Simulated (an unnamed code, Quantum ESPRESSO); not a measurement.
# In2Se2, 2 layers, AA' stacking: the dipole at a withheld member of a series

**Set-up.** Quantum ESPRESSO 7.5, PBE, GBRV ultrasoft. Cell and atoms are relaxed without a field with a D3(BJ) correction and then held. Sawtooth field with dipole correction, 17 Å of vacuum in the starting cell, Fermi-Dirac smearing of 0.002 Ry; bands along a path at each field. The series steps the field along the normal.

| field along the normal | dipole (e Å) |
| --- | --- |
| 0 V/Å | −0.000 |
| 0.05 V/Å | 0.057 |
| 0.1 V/Å | 0.114 |
| 0.2 V/Å | 0.229 |
| 0.3 V/Å | 0.343 |

**Question.** What is the dipole at 0.4 V/Å?

By hand: The rows at 0.2 V/Å and 0.3 V/Å give a slope of (0.343 − (0.229))/(0.3 − (0.2)) = 1.14, so a straight line gives 0.457 e Å. A parabola through these and the row at 0.1 V/Å gives 0.456 e Å.

**The withheld run.** 0.458 e Å. The line misses by −0.001 and the parabola by −0.002 e Å. Both misses are under 5 % of the step from the nearer row.

**Limits.** Ions are held; semilocal gaps are too small; in strong fields empty levels can belong to the vacuum; one stacking. Members without a usable value, or on the other side of zero field or charge, are not listed.

Wall times in the study that this comes from, which may hold more runs than are used here (PBE, InSe, 8 atoms), all on 4 MPI ranks of Arm Neoverse V1, shared host:

| program | run | k-mesh | cutoff | runs | wall time |
| --- | --- | --- | --- | --- | --- |
| Quantum ESPRESSO's pw.x | SCF | 6×6×1 | 40 Ry | 11 | 72 s to 3.5 min each |
| Quantum ESPRESSO's pp.x | post-processing | – | – | 11 | 1.3 s each |
| Quantum ESPRESSO's pw.x | bands at fixed density | – | 40 Ry | 11 | 2.1 to 2.4 min each |

Each time is that of one step. Some steps read the files of earlier runs, which need not all be listed here.
